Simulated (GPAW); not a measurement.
# Quasiparticle gap of TeWS (2H monolayer) in GPAW, part 2 of 2

Wanted: ground state, empty states, screening and self-energy for TeWS (2H monolayer).

GPAW 26.7.0; LDA and many-body steps on it, plane waves. Known limits of the many-body steps: not at the basis limit; no spin-orbit coupling.

So far. Step 4 (Bands along the symmetry lines): The gap is 1.451 eV, as in the run before at this level. Step 5 (Empty states on the mesh, 12×12×1 mesh, 229 bands): On this mesh the gap is 1.451 eV.

## 6. Screening and self-energy, 12×12×1 mesh, 101 bands, screening to 48 eV

G0W0 replaces the xc potential by the self-energy, built once from these orbitals. Only a window of levels is corrected, while the sums run over the empty bands that the input names.

This step: G0W0 on LDA, plane waves, PAW.

run.py

```python
import json
import numpy as np
from gpaw.mpi import world
from gpaw.response.g0w0 import G0W0

gw = G0W0('full.gpw',
    filename='gw',
    kpts=[0, 6, 9],
    bands=(11, 15),
    ecut=48,
    nbands=101,
    truncation='2D',
    integrate_gamma='sphere',
    q0_correction=True,
    frequencies={'type': 'nonlinear', 'domega0': 0.15, 'omega2': 15.0},
    eta=0.1,
    nblocksmax=True)
gw.calculate()
res = {mode: {k: v for k, v in r.items() if k != 'sigma_eskwn'}
       for mode, r in gw.all_results.items()}

if world.rank == 0:
    with open('result.json', 'w') as f:
        json.dump(res, f, default=lambda x: x.tolist())
```

Command:

```bash
$ mpirun -n 12 gpaw python run.py
```

Numbers of over 12 decimals in the logs are rounded to 6 here.

What it wrote:

```text
Using integrator: PointIntegrator
NonLinearFrequencyDescriptor(from 0.000 to 116.041 eV, 185 points)
Nonperiodic BCs:  [False False  True]
Using integrator: PointIntegrator
NonLinearFrequencyDescriptor(from 0.000 to 116.041 eV, 185 points)
Nonperiodic BCs:  [False False  True]
Applying analytical 2D correction to W:
    Evaluating Gamma point contribution to W on a 15x15x1 grid
  ___  _ _ _
 |   || | | |
 | | || | | |
 |__ ||_____|
 |___|

BZ k-points: Symmetries present (total): 6

  [... matrices ...]
144 k-points: 12 x 12 x 1 Monkhorst-Pack grid + [1/24,1/24,0.000000]
19 k-points in the irreducible part of the Brillouin zone
       k-points in crystal coordinates                weights
   0:    -0.00000000   -0.00000000    0.00000000          1/144
   1:     0.08333333   -0.00000000    0.00000000          6/144
   2:     0.16666667   -0.08333333    0.00000000          6/144
   3:     0.16666667   -0.00000000    0.00000000          6/144
   4:     0.25000000   -0.08333333    0.00000000         12/144
   5:     0.25000000   -0.00000000    0.00000000          6/144
   6:     0.33333333   -0.16666667    0.00000000          6/144
   7:     0.33333333   -0.08333333    0.00000000         12/144
   8:     0.33333333   -0.00000000    0.00000000          6/144
   9:     0.33333333    0.33333333    0.00000000          2/144
          ...
  18:     0.50000000    0.50000000    0.00000000          3/144

Distributing spins, k-points and bands (1 x 3 x 4) over 2 processes
Number of blocks: 6

Quasi particle states:
k-points (IBZ indices): [0, 6, 9]
Band range: (11, 15)
  [... matrices ...]
Computational parameters:
Plane wave cut-off: 48 eV
Number of bands: 101
Coulomb cutoff: 2D
Broadening: 0.1 eV

fxc modes: GW
Kernel: RPA
Using full-frequency real axis integration
Summing all q:

Calculating screened Coulomb potential
2D Coulomb truncation
NonLinearFrequencyDescriptor(from 0.000 to 116.041 eV, 185 points)
Removing empty qpoint cache files...

Calculating chi0 body with:
    Ground state adapter containing:
    Number of spins: 1
    Number of kpoints: 144
    Number of irreducible kpoints: 19
    Number of completely occupied states: 13
    Number of partially occupied states: 13
    Occupied states memory: 4.62744140625 M / cpu

    Linear response parametrization:
    q_c: [-2.0816681711721685e-17, -2.0816681711721685e-17, 0.0]
    Number of frequency points: 185
    Planewave cutoff: 48.0
    Number of bands: 101
    Number of planewaves: 95
    Broadening (eta): 0.1
    comm.size: 12
    kncomm.size: 2
    blockcomm.size: 6

    Memory estimate of potentially large arrays:
        chi0_wGG: 4.246076 M / cpu
Integrating chi0 body.

Symmetries of q_c:
    Direct symmetries (Uq -> q): 6
    Indirect symmetries (TUq -> q): 6
In total 12 allowed symmetries.

  [... matrices ...]
19 groups of equivalent kpoints. 86.805556% reduction.

Integral kind: spectral function
Integrating chi0 head and wings.

Symmetries of q_c:
    Direct symmetries (Uq -> q): 6
    Indirect symmetries (TUq -> q): 6
In total 12 allowed symmetries.

  [... matrices ...]
19 groups of equivalent kpoints. 86.805556% reduction.

Integral kind: spectral function wings

Calculating chi0 body with:
    Ground state adapter containing:
    Number of spins: 1
    Number of kpoints: 144
    Number of irreducible kpoints: 19
    Number of completely occupied states: 13
    Number of partially occupied states: 13
[... the further q-points ...]

Results:
f:      Occupation numbers
eps:     KS-eigenvalues [eV]
vxc:     KS vxc [eV]
exx:     Exact exchange [eV]
sigma:   Self-energies [eV]
dsigma:  Self-energy derivatives
Z:       Renormalization factors
qp:      QP-energies [eV]

k-point 0 (0): (-0.000, -0.000, 0.000)                GW
band       f     eps     vxc     exx   sigma  dsigma       Z      qp
                                                                   GW
  11   1.000   0.179 -19.086 -19.870   1.456  -0.348   0.742   0.677
  12   1.000   1.030 -16.799 -17.607   1.166  -0.351   0.740   1.295
  13   0.000   3.961 -18.495 -13.771  -3.028  -0.365   0.733   5.203
  14   0.000   3.961 -18.495 -13.771  -3.028  -0.365   0.733   5.203

k-point 1 (6): (0.333, -0.167, 0.000)                GW
band       f     eps     vxc     exx   sigma  dsigma       Z      qp
                                                                   GW
  11   1.000  -0.606 -16.152 -17.804   1.841  -0.349   0.741  -0.466
  12   1.000   0.594 -17.696 -18.754   1.511  -0.353   0.739   0.928
  13   0.000   2.481 -17.283 -13.187  -2.526  -0.329   0.753   3.662
  14   0.000   3.405 -18.909 -14.072  -3.086  -0.360   0.735   4.691

k-point 2 (9): (0.333, 0.333, 0.000)                GW
band       f     eps     vxc     exx   sigma  dsigma       Z      qp
                                                                   GW
  11   1.000  -1.108 -16.609 -18.961   2.482  -0.390   0.719  -1.014
  12   1.000   0.778 -17.627 -17.821   0.777  -0.342   0.745   1.212
  13   0.000   2.509 -19.821 -15.409  -2.628  -0.344   0.744   3.836
  14   0.000   3.585 -17.627 -12.967  -3.049  -0.345   0.743   4.783
```

It took 1.8 min on 12 MPI ranks of Arm Neoverse V2, shared host; peak memory 5.6 GiB.

This step gave:

| Property | Result |
| --- | --- |
| G0W0 gap on the points computed | 2.367 eV |
| least direct G0W0 gap on the computed points | 2.624 eV |
| Z at the valence top | 0.7400 |
| Z at the conduction bottom | 0.7525 |
| starting gap on the mesh | 1.451 eV |
| k of the valence top | 0, 0, 0 |
| k of the conduction bottom | 0.3333, -0.1667, 0 |

The gap on the mesh goes from 1.45 eV to 2.37 eV, a correction of +0.92 eV.

Limits: finite bands, cutoff and mesh; no spin-orbit coupling. v1 is the top filled band, c1 the lowest empty one. Levels before and after the correction, in eV, zero at the valence-band top of each column:

```
           conduction bottom  valence top
Kohn-Sham               1.45         0.00
     G0W0               2.37         0.00
```

|  | level | energy (eV) |
| --- | --- | --- |
| Kohn-Sham | Γ v2 | -0.851 |
| Kohn-Sham | Γ v1 | 0.000 |
| Kohn-Sham | Γ c1-c2 | 2.931 |
| Kohn-Sham | (0.333 -0.167 0) v2 | -1.635 |
| Kohn-Sham | (0.333 -0.167 0) v1 | -0.436 |
| Kohn-Sham | (0.333 -0.167 0) c1 | 1.451 |
| Kohn-Sham | (0.333 -0.167 0) c2 | 2.375 |
| G0W0 | Γ v2 | -0.618 |
| G0W0 | Γ v1 | 0.000 |
| G0W0 | Γ c1-c2 | 3.909 |
| G0W0 | (0.333 -0.167 0) v2 | -1.761 |
| G0W0 | (0.333 -0.167 0) v1 | -0.367 |
| G0W0 | (0.333 -0.167 0) c1 | 2.367 |
| G0W0 | (0.333 -0.167 0) c2 | 3.397 |

## 7. Where the time went

Times are wall times on 12 MPI ranks of Arm Neoverse V2, shared host, good to a factor of about two.

```csv
step,time,share,memory (GiB)
relaxation,18 s,10 %,2.8
ground state,5.3 s,3 %,1.9
bands along the symmetry lines,5 s,3 %,1.9
empty states on the mesh,42 s,24 %,8.7
screening and self-energy,1.8 min,61 %,5.6
```

## 8. What came out

| Item | Value |
| --- | --- |
| LDA gap | 1.45 eV, indirect |
| G0W0 gap on the mesh | 2.37 eV |
| GW settings | 12×12×1 mesh, 101 bands, screening to 48 eV, full frequency, Hilbert transform |
| known limits | not at the basis limit; no spin-orbit coupling |

In words: G0W0 moves the gap on the mesh from 1.45 eV to 2.37 eV (+0.92 eV), with Z of 0.74 and 0.75 at the edges. Only 3 of the mesh's irreducible points were corrected, so a valley elsewhere could overtake. The dearest step here is «screening and self-energy». Bands and cutoff are finite, so the gap is not at the basis limit. The miss can reach some tenths of an eV and take either sign; the mesh is an error of its own. These stock PAW sets were not made for GW; the filled d or f shell of Te and W lies in the frozen core, which bears on start and correction. In the G0W0 run levels were corrected at 3 k points alone, so a gap called «on the mesh» is the least over those, and an edge elsewhere would be missed. The many-body steps are scalar-relativistic: spin-orbit coupling is not in them.

[Paths, hosts, dates, memory and timing lines, banners, echoed tables and standing remarks are left out of the program output.]

[Logs are printed without paths, hosts, clocks, repeated set-up lines and the standing remarks that a program may print on its own settings, such as how far it seeks lower states.]

[Runs of the session that timed out or met a known fault of the program may be left out.]

[Hosts, paths, dates, database ids (printed as entryN), source tags and the programs' standing remarks are cut or masked in the printed files.]
